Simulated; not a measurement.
# TiS2 (model cell, started as fluorite): phonon inputs changed, part 2 of 2

Wanted: the effect of changed and faulty phonon settings on TiS2 (model cell, started as fluorite).

DFT PBE, scalar-relativistic, plane waves, PAW.

So far, highest frequency on the path or at a solved wavevector (cm⁻¹): step 3 (response at finite wavevector) 309.

The structure was built from a prototype and need not be the compound's stable phase.

## (4) Test: a typed displacement of 0.3 Å

The change under test: a typed displacement of 0.3 Å. A short step drowns in force noise and a long one picks up anharmonic terms. Against the base run the input also has finite displacements, to which this key belongs, in place of linear response, in the unit cell and a cap on SCF iterations.

The input, input.yaml:

```yaml
crystal:
  lattice:
    - [0.0, 2.9972305615, 2.9972305615]
    - [2.9972305615, 0.0, 2.9972305615]
    - [2.9972305615, 2.9972305615, 0.0]
  atoms:
    - { symbol: Ti, position: [0.0, 0.0, 0.0] }
    - { symbol: S, position: [0.25, 0.25, 0.25] }
    - { symbol: S, position: [0.75, 0.75, 0.75] }
kpoints:
  mp_grid: { grid: [12, 12, 12] }
hamiltonian:
  xc: pbe
scf:
  occupations: { method: methfessel_paxton, width: 0.15 }
  max_iter: 70
output:
  eigenvalues: true
phonons:
  method: fd
  supercell: [1, 1, 1]
  amplitude: 0.3
```

Run with:

```console
> dft run input.yaml --threads 4 --pin off --max-ram 7168MiB --backend cpu --events-out ev --progress --plain --runs-dir out
```

Numbers of over 12 decimals in the logs are rounded to 6 here.

The program printed:

```text
[...]
Crystal: 3 atoms, lattice volume = 53.851 Å³
Basis set: ecut = 420 eV, 1067 PW (Γ), exchange–correlation on 60×60×60 points (8 copies of the dense FFT grid, shifted against one another)
Bands: 16, of which v1, the nominal top of the filled ones, is band 12 counted from 1 (11 counted from 0)
Symmetry: 48 space group operations
k-points: 72 of 1728
[...]
SCF iter   1: F=—  HF=-4306.383696 eV  |F-HF|=—  |Δ(HF+E_count)|=         —  Δρ=4.23e-3  dr2=4.70e-3  ethr=1.77e-3  ⟨swp⟩=5.0  Hψ=5895  notcnv=0
[...]
SCF iter   8: F=-4306.385136 eV  HF=-4306.385136 eV  |F-HF|=8.19e-12  |Δ(HF+E_count)|=  3.03e-10  S|Δr|=    0.00e0  Δρ=1.09e-7  dr2=5.58e-12  ethr=4.17e-12  ⟨swp⟩=4.0  Hψ=3767  notcnv=0
SCF 1 converged in 8 iterations: F = -4306.385136 eV  dr2 = 5.58e-12
[...]
Symmetry: 8 space group operations
k-points: 163 of 1728 (time reversal used)
[...]
SCF iter  10: F=-4306.258838 eV  HF=-4306.258838 eV  |F-HF|=5.46e-12  |Δ(HF+E_count)|=  3.74e-10  S|Δr|=    0.00e0  Δρ=1.75e-7  dr2=1.16e-11  ethr=1.00e-12  ⟨swp⟩=4.3  Hψ=9007  notcnv=0
SCF 2 converged in 10 iterations: F = -4306.258838 eV  dr2 = 1.16e-11
Symmetry: 4 space group operations
k-points: 280 of 1728 (time reversal used)
[...]
SCF iter  10: F=-4306.223226 eV  HF=-4306.223226 eV  |F-HF|=9.09e-12  |Δ(HF+E_count)|=  2.69e-10  S|Δr|=    0.00e0  Δρ=1.79e-7  dr2=1.23e-11  ethr=1.00e-12  ⟨swp⟩=4.0  Hψ=15343  notcnv=0
SCF 3 converged in 10 iterations: F = -4306.223226 eV  dr2 = 1.23e-11
the harmonic batch is solved at displacements of 0.01875 Å and a dr2 threshold of 1.0e-9 eV too, to whose constants those of the typed 0.3 Å and 1.0e-9 eV are held (scf.occupations.method, Limitations)
SCF iter   1: F=—  HF=-4306.383696 eV  |F-HF|=—  |Δ(HF+E_count)|=         —  Δρ=4.23e-3  dr2=4.70e-3  ethr=1.77e-3  ⟨swp⟩=5.0  Hψ=5895  notcnv=0
[...]
SCF iter   8: F=-4306.385136 eV  HF=-4306.385136 eV  |F-HF|=8.19e-12  |Δ(HF+E_count)|=  3.03e-10  S|Δr|=    0.00e0  Δρ=1.09e-7  dr2=5.58e-12  ethr=4.17e-12  ⟨swp⟩=4.0  Hψ=3767  notcnv=0
SCF 4 converged in 8 iterations: F = -4306.385136 eV  dr2 = 5.58e-12
[...]
SCF iter   7: F=-4306.384620 eV  HF=-4306.384620 eV  |F-HF|=5.28e-11  |Δ(HF+E_count)|=   1.64e-9  S|Δr|=    0.00e0  Δρ=3.13e-7  dr2=4.22e-11  ethr=1.00e-12  ⟨swp⟩=3.0  Hψ=10995  notcnv=0
SCF 5 converged in 7 iterations: F = -4306.384620 eV  dr2 = 4.22e-11
[...]
SCF iter   8: F=-4306.384427 eV  HF=-4306.384427 eV  |F-HF|=6.37e-12  |Δ(HF+E_count)|=  6.46e-11  S|Δr|=    0.00e0  Δρ=1.21e-7  dr2=5.59e-12  ethr=1.00e-12  ⟨swp⟩=4.0  Hψ=14594  notcnv=0
SCF 6 converged in 8 iterations: F = -4306.384427 eV  dr2 = 5.59e-12
WARN: the harmonic batch is taken at displacements of 0.01875 Å and a dr2 threshold of 1.0e-9 eV from here on, in place of the typed 0.3 Å and 1.0e-9 eV, a step that its levels, its solves or its constants may not bear out (scf.occupations.method, Limitations); of what is allowed (1 % of a squared frequency or a pattern's product, and what the solves leave) the two part by 26.51
[...]
SCF iter   1: F=—  HF=-4306.383696 eV  |F-HF|=—  |Δ(HF+E_count)|=         —  Δρ=4.23e-3  dr2=4.70e-3  ethr=1.77e-3  ⟨swp⟩=5.0  Hψ=5895  notcnv=0
[...]
SCF iter   8: F=-4306.385136 eV  HF=-4306.385136 eV  |F-HF|=6.37e-12  |Δ(HF+E_count)|=  3.03e-10  S|Δr|=    0.00e0  Δρ=1.08e-7  dr2=5.58e-12  ethr=3.66e-12  ⟨swp⟩=4.0  Hψ=3788  notcnv=0
SCF 7 converged in 8 iterations: F = -4306.385136 eV  dr2 = 5.58e-12
[...]
SCF iter   7: F=-4306.385007 eV  HF=-4306.385007 eV  |F-HF|=1.55e-11  |Δ(HF+E_count)|=  4.12e-10  S|Δr|=    0.00e0  Δρ=1.53e-7  dr2=8.46e-12  ethr=1.00e-12  ⟨swp⟩=4.4  Hψ=9209  notcnv=0
SCF 8 converged in 7 iterations: F = -4306.385007 eV  dr2 = 8.46e-12
[...]
SCF iter   7: F=-4306.384959 eV  HF=-4306.384959 eV  |F-HF|=9.09e-12  |Δ(HF+E_count)|=  1.31e-10  S|Δr|=    0.00e0  Δρ=2.28e-7  dr2=2.39e-11  ethr=1.00e-12  ⟨swp⟩=4.0  Hψ=15813  notcnv=0
SCF 9 converged in 7 iterations: F = -4306.384959 eV  dr2 = 2.39e-11
the harmonic batch is taken at displacements of 0.009375 Å and a dr2 threshold of 8.8e-10 eV from here on, in place of 0.01875 Å and 1.0e-9 eV, a step that its levels, its solves or its constants may not bear out (scf.occupations.method, Limitations); of what is allowed (1 % of a squared frequency or a pattern's product, and what the solves leave) the two part by 0.37
SCF converged after 8 iterations
[...]
Free energy (F): -4306.385136 eV
[...]
Internal energy: -4306.386143 eV  (E = F + TS)
E sigma→0 (E₀):  -4306.385388 eV
Entropy (-TS):   0.001007 eV (0.336 meV/atom)
Fermi energy:    9.624428 eV
[...]
--- Band table (eV; the first three rows and the last of 72) ---
  k-point 0: bands = [... 8 lower, 4.4562, 8.9575, 8.9575, 8.9575, 9.3587, 9.3587, 12.4191, 12.4191]
  k-point 1: bands = [... 8 lower, 4.6107, 8.5577, 8.5577, 8.7204, 9.6822, 9.6822, 12.0823, 12.3191]
  k-point 2: bands = [... 8 lower, 5.0118, 8.0132, 8.0132, 8.1409, 9.9653, 9.9653, 11.5081, 12.1725]
  k-point 71: bands = [... 8 lower, 6.2241, 6.2241, 7.9091, 9.9096, 10.1113, 10.1611, 11.0608, 11.0608]
--- Phonons: 2 displaced members + reference (amplitude 0.009375 Å, Σ member SCF iterations 14) ---
  symmetry images taken by strict's conditions (phonons.symmetry_images: auto; settled by no image being taken that strict refuses)
  ASR residual: 1.223e-3 → 0.000e0 eV/Å²; symmetrization residual: 6.132e-4 eV/Å²
  largest component of a force at the reference: 3.9e-17 eV/Å
  ASR residual per site (eV/Å²): 1.22e-3 1.37e-4 1.37e-4
  Γ frequencies (cm⁻¹): 0.00 0.00 0.00 170.82 170.82 170.82 236.63 236.63 236.63
[...]
zero-point energy: 0.091190 eV/cell   skipped modes (ω ≤ 0): 3   left out of the sums: 5.72e-5 of the cell's modes: C_V's classical limit lies that fraction below 3 k_B per atom; for a crystal, a wire or a layer, F and S can be off by more, and a phonons.interpolated_qmesh denser along its periods is the remedy for the sampling
```

It took 32 s on 4 threads of Arm Neoverse V1, shared host; peak memory 0.59 GiB.

Numbers from this step:

* sum-rule residual before enforcement: 0.001223 eV/Å²
* highest optical mode at the zone centre (no LO-TO term): 236.6 cm⁻¹
* lowest optical zone-centre mode: 170.8 cm⁻¹

Patterns of degenerate modes are one choice out of their space. Modes at Γ, with each element's share of the kinetic energy:

```tsv
mode	frequency (cm⁻¹)	symmetry	Ti %	S %
1	0.0	acoustic	43	57
2	0.0	acoustic	43	57
3	0.0	acoustic	43	57
4	170.8	T1u	57	43
5	170.8	T1u	57	43
6	170.8	T1u	57	43
7	236.6	T2g	0	100
8	236.6	T2g	0	100
9	236.6	T2g	0	100
```

With finite displacements and a typed displacement of 0.3 Å in place of linear response, the modes at Γ move by up to 0.1 cm⁻¹. The program judged the typed step too long and went on with 0.009375 Å, as its log says.

## (5) Test: Methfessel-Paxton smearing 0.05 eV

The change under test: Methfessel-Paxton smearing 0.05 eV. Smearing changes how the states near the Fermi level or the gap screen a displacement. Against the base run the input also has a 2×2×2 q mesh.

input.yaml, the sections that differ from step 4:

```yaml
scf:
  occupations: { method: methfessel_paxton, width: 0.05 }
phonons:
  method: dfpt
  qmesh: [2, 2, 2]
  temperatures: { t_max: 1000, t_step: 50 }
  qpath:
    path:
      - [[0.0, 0.0, 0.0], [0.5, 0.0, 0.5], [0.625, 0.25, 0.625]]
      - [[0.375, 0.375, 0.75], [0.0, 0.0, 0.0], [0.5, 0.5, 0.5], [0.5, 0.25, 0.75], [0.5, 0.0, 0.5]]
    npoints: 10
# crystal, kpoints, hamiltonian, output: as in step 4
```

The program printed:

```text
[...]
Crystal: 3 atoms, lattice volume = 53.851 Å³
Basis set: ecut = 420 eV, 1067 PW (Γ), exchange–correlation on 60×60×60 points (8 copies of the dense FFT grid, shifted against one another)
Bands: 16, of which v1, the nominal top of the filled ones, is band 12 counted from 1 (11 counted from 0)
Symmetry: 48 space group operations
k-points: 72 of 1728
[...]
SCF iter   1: F=—  HF=-4306.383541 eV  |F-HF|=—  |Δ(HF+E_count)|=         —  Δρ=4.16e-3  dr2=4.63e-3  ethr=1.77e-3  ⟨swp⟩=5.1  Hψ=6120  notcnv=0
[...]
SCF iter   9: F=-4306.384991 eV  HF=-4306.384991 eV  |F-HF|=0.00e0  |Δ(HF+E_count)|=  4.00e-11  S|Δr|=    0.00e0  Δρ=3.83e-8  dr2=1.04e-12  ethr=1.00e-12  ⟨swp⟩=5.1  Hψ=4746  notcnv=0
SCF 1 converged in 9 iterations: F = -4306.384991 eV  dr2 = 1.04e-12
[...]
SCF iter   3: F=-4306.384991 eV  HF=-4306.384991 eV  |F-HF|=0.00e0  |Δ(HF+E_count)|=  1.82e-12  S|Δr|=    0.00e0  Δρ=7.41e-8  dr2=3.07e-12  ethr=1.00e-12  ⟨swp⟩=2.0  Hψ=3356  notcnv=0
SCF 2 converged in 3 iterations: F = -4306.384991 eV  dr2 = 3.07e-12
[...]
SCF converged after 9 iterations
[...]
Free energy (F): -4306.384991 eV
[...]
Internal energy: -4306.384718 eV  (E = F + TS)
E sigma→0 (E₀):  -4306.384922 eV
Entropy (-TS):   -0.000273 eV (-0.091 meV/atom)
Fermi energy:    9.638000 eV
[...]
--- Band table (eV; the first three rows and the last of 72) ---
  k-point 0: bands = [... 8 lower, 4.4556, 8.9586, 8.9586, 8.9586, 9.3518, 9.3518, 12.4116, 12.4116]
  k-point 1: bands = [... 8 lower, 4.6102, 8.5569, 8.5569, 8.7213, 9.6769, 9.6769, 12.0757, 12.3118]
  k-point 2: bands = [... 8 lower, 5.0117, 8.0124, 8.0124, 8.1414, 9.9595, 9.9595, 11.5022, 12.1657]
  k-point 71: bands = [... 8 lower, 6.2238, 6.2238, 7.9056, 9.9018, 10.1127, 10.1540, 11.0536, 11.0536]
[...]
ASR residual: 1.504e-5 → 0.000e0 eV/Å²; symmetrization residual: 1.755e-6 eV/Å²
  ASR residual per site (eV/Å²): 1.16e-5 1.50e-5 1.50e-5
  Γ frequencies (cm⁻¹): 0.00 0.00 0.00 172.03 172.03 172.03 237.42 237.42 237.42
--- Phonons (arbitrary-q DFPT): 3 irreducible q on the 2×2×2 mesh ---
[...]
interpolated dispersion: 62 rows × 9 modes
[...]
```

Wall time 50 s (4 threads); peak memory 1.3 GiB; 3.3 min of CPU time.

Numbers from this step:

```
sum-rule residual before enforcement                    : 1.50e-5 eV/Å²
lowest frequency on the path                            : -266.6 cm⁻¹
highest frequency on the path or at a solved wavevector : 303.9 cm⁻¹
highest optical mode at the zone centre (no LO-TO term) : 237.4 cm⁻¹
lowest optical zone-centre mode                         : 172.0 cm⁻¹
lowest mode on the q mesh (acoustic modes at Γ apart)   : -266.6 cm⁻¹
```

Frequencies (cm⁻¹) solved at each irreducible wavevector; negative means imaginary. Frequencies by wavevector, by row:

```tsv
q in reciprocal lattice units	star	mode 1	mode 2	mode 3	mode 4	mode 5	mode 6	mode 7	mode 8	mode 9
0 0 0	1	0	0	0	172	172	172	237.4	237.4	237.4
0 0 -0.5	4	-44.1	-44.1	84.6	84.6	119.8	199.1	211.7	220.2	220.2
0 -0.5 -0.5	3	-266.6	-115.8	-115.8	126.3	126.3	202.6	212.3	212.3	303.9
```

Patterns of degenerate modes are one choice out of their space. The modes at Γ (shares of kinetic energy by element, %):

```tsv
mode	frequency (cm⁻¹)	symmetry	Ti %	S %
1	0.0	acoustic	43	57
2	0.0	acoustic	43	57
3	0.0	acoustic	43	57
4	172.0	T1u	57	43
5	172.0	T1u	57	43
6	172.0	T1u	57	43
7	237.4	T2g	0	100
8	237.4	T2g	0	100
9	237.4	T2g	0	100
```

With Methfessel-Paxton smearing 0.05 eV the modes at Γ move by up to 1.1 cm⁻¹.

## (6) Test: a typed displacement of 0.002 Å

The change under test: a typed displacement of 0.002 Å. A short step drowns in force noise and a long one picks up anharmonic terms. Against the base run the input also has finite displacements, to which this key belongs, in place of linear response, in a 2×2×2 supercell.

input.yaml: that of step 5 with these lines changed.

```diff
@@ -14,3 +14,3 @@
 scf:
-  occupations: { method: methfessel_paxton, width: 0.05 }
+  occupations: { method: methfessel_paxton, width: 0.15 }
 output:
@@ -18,4 +18,4 @@
 phonons:
-  method: dfpt
-  qmesh: [2, 2, 2]
+  method: fd
+  supercell: [2, 2, 2]
   temperatures: { t_max: 1000, t_step: 50 }
@@ -26 +26,2 @@
     npoints: 10
+  amplitude: 0.002
```

The program printed:

```text
[...]
Crystal: 24 atoms, lattice volume = 430.805 Å³
Basis set: ecut = 420 eV, 8393 PW (Γ), exchange–correlation on 120×120×120 points (8 copies of the dense FFT grid, shifted against one another)
Bands: 128, of which v1, the nominal top of the filled ones, is band 96 counted from 1 (95 counted from 0)
Symmetry: 384 space group operations
k-points: 16 of 216
[...]
SCF iter   1: F=—  HF=-34451.081088 eV  |F-HF|=—  |Δ(HF+E_count)|=         —  Δρ=1.46e-8  dr2=1.36e-12  ethr=1.00e-12  ⟨swp⟩=3.0  Hψ=5278  notcnv=0
[...]
SCF iter   2: F=-34451.081088 eV  HF=-34451.081088 eV  |F-HF|=7.28e-12  |Δ(HF+E_count)|=  1.46e-11  S|Δr|=    0.00e0  Δρ=6.06e-9  dr2=1.23e-13  ethr=1.00e-12  ⟨swp⟩=3.0  Hψ=4374  notcnv=0
SCF 1 converged in 2 iterations: F = -34451.081088 eV  dr2 = 1.23e-13
[...]
Crystal: 3 atoms, lattice volume = 53.851 Å³
Basis set: ecut = 420 eV, 1067 PW (Γ), exchange–correlation on 60×60×60 points (8 copies of the dense FFT grid, shifted against one another)
Bands: 16, of which v1, the nominal top of the filled ones, is band 12 counted from 1 (11 counted from 0)
Symmetry: 48 space group operations
k-points: 72 of 1728
[...]
SCF iter   2: F=-4306.385136 eV  HF=-4306.385136 eV  |F-HF|=1.46e-9  |Δ(HF+E_count)|=   1.25e-5  S|Δr|=    0.00e0  Δρ=1.43e-6  dr2=1.71e-9  ethr=3.71e-12  ⟨swp⟩=5.3  Hψ=4164  notcnv=0
SCF 2 converged in 2 iterations: F = -4306.385136 eV  dr2 = 1.71e-9
[...]
Symmetry: 8 space group operations
k-points: 30 of 216 (time reversal used)
[...]
SCF iter   8: F=-34451.081086 eV  HF=-34451.081086 eV  |F-HF|=0.00e0  |Δ(HF+E_count)|=    0.00e0  S|Δr|=    0.00e0  Δρ=1.32e-8  dr2=1.42e-12  ethr=1.00e-12  ⟨swp⟩=5.6  Hψ=13910  notcnv=0
SCF 3 converged in 8 iterations: F = -34451.081086 eV  dr2 = 1.42e-12
Symmetry: 4 space group operations
k-points: 46 of 216 (time reversal used)
[...]
SCF iter  10: F=-34451.081081 eV  HF=-34451.081081 eV  |F-HF|=7.28e-12  |Δ(HF+E_count)|=    0.00e0  S|Δr|=    0.00e0  Δρ=9.73e-9  dr2=7.43e-13  ethr=1.00e-12  ⟨swp⟩=5.3  Hψ=19853  notcnv=0
SCF 4 converged in 10 iterations: F = -34451.081081 eV  dr2 = 7.43e-13
[...]
SCF converged after 2 iterations
[...]
Free energy (F): -34451.081088 eV
[...]
Internal energy: -34451.089148 eV  (E = F + TS)
E sigma→0 (E₀):  -34451.083103 eV
Entropy (-TS):   0.008060 eV (0.336 meV/atom)
Fermi energy:    9.624429 eV
[...]
--- Band table (eV; the first three rows and the last of 16) ---
  k-point 0: bands = [... 92 lower, 8.9575, 9.3587, 9.3587, 9.4029, 9.4029, 9.4029, 9.6724, 9.6724, ... 28 higher]
  k-point 1: bands = [... 92 lower, 8.7204, 9.5015, 9.5015, 9.5015, 9.6822, 9.6822, 9.7049, 9.7049, ... 28 higher]
  k-point 2: bands = [... 92 lower, 8.1409, 9.3466, 9.3466, 9.3466, 9.7412, 9.7412, 9.7412, 9.7927, ... 28 higher]
  k-point 15: bands = [... 92 lower, 8.7416, 8.7416, 9.5387, 9.5387, 9.6411, 9.6411, 9.6793, 9.6793, ... 28 higher]
[...]
ASR residual: 1.806e-4 → 0.000e0 eV/Å²; symmetrization residual: 1.419e-5 eV/Å²
  largest component of a force at the reference: 2.8e-17 eV/Å
  ASR residual per site (eV/Å²): 1.81e-4 2.30e-5 2.30e-5
  Γ frequencies (cm⁻¹): 0.00 0.00 0.00 170.92 170.92 170.92 236.65 236.65 236.65
[...]
```

Run time: 2.2 min. Hardware: 4 threads; peak memory 2.9 GiB; 8.8 min of CPU time.

Numbers from this step:

- atoms in the supercell: 24
- sum-rule residual before enforcement: 1.81e-4 eV/Å²
- lowest frequency on the path: -264.6 cm⁻¹
- highest frequency on the path or at a solved wavevector: 309 cm⁻¹
- highest optical mode at the zone centre (no LO-TO term): 236.7 cm⁻¹
- lowest optical zone-centre mode: 170.9 cm⁻¹

Patterns of degenerate modes are one choice out of their space. The modes at Γ (shares of kinetic energy by element, %):

```tsv
mode	frequency (cm⁻¹)	symmetry	Ti %	S %
1	0.0	acoustic	43	57
2	0.0	acoustic	43	57
3	0.0	acoustic	43	57
4	170.9	T1u	57	43
5	170.9	T1u	57	43
6	170.9	T1u	57	43
7	236.7	T2g	0	100
8	236.7	T2g	0	100
9	236.7	T2g	0	100
```

With finite displacements and a typed displacement of 0.002 Å in place of linear response, the modes at Γ move by less than 0.1 cm⁻¹.

## (7) Outcome

| Quantity | Value |
| --- | --- |
| highest optical mode at the zone centre (no LO-TO term), base | 237 cm⁻¹ |
| lowest optical zone-centre mode, base | 171 cm⁻¹ |
| highest optical mode at the zone centre (no LO-TO term), a typed displacement of 0.3 Å | 237 cm⁻¹ |
| lowest optical zone-centre mode, a typed displacement of 0.3 Å | 171 cm⁻¹ |
| highest optical mode at the zone centre (no LO-TO term), Methfessel-Paxton smearing 0.05 eV | 237 cm⁻¹ |
| lowest optical zone-centre mode, Methfessel-Paxton smearing 0.05 eV | 172 cm⁻¹ |
| highest optical mode at the zone centre (no LO-TO term), a typed displacement of 0.002 Å | 237 cm⁻¹ |
| lowest optical zone-centre mode, a typed displacement of 0.002 Å | 171 cm⁻¹ |

In words: Of the tests that ran, the largest move (1.1 cm⁻¹) comes with Methfessel-Paxton smearing 0.05 eV. With finite displacements and a typed displacement of 0.3 Å in place of linear response, the modes at Γ move by up to 0.1 cm⁻¹. The program judged the typed step too long and went on with 0.009375 Å, as its log says. With Methfessel-Paxton smearing 0.05 eV the modes at Γ move by up to 1.1 cm⁻¹. With finite displacements and a typed displacement of 0.002 Å in place of linear response, the modes at Γ move by less than 0.1 cm⁻¹. The base run itself has imaginary modes: it ran to its end, but the structure is not a minimum. With no gap, or one that is small against the smearing, the frequencies hang on the k mesh and the smearing, most of all near Kohn anomalies. A semilocal functional can close a gap that the real compound would have, so the metallic treatment may be an artefact of the level. The starting cell was built on a prototype and not taken from a measurement, so the phase need not exist. These are harmonic frequencies at zero temperature: anharmonic shifts, linewidths and thermal expansion are left out.

[Logs are printed without paths, hosts, clocks, repeated set-up lines and the standing remarks that a program may print on its own settings, such as how far it seeks lower states.]

[Hosts, paths, dates, database ids (printed as entryN), source tags and the programs' standing remarks are cut or masked in the printed files.]
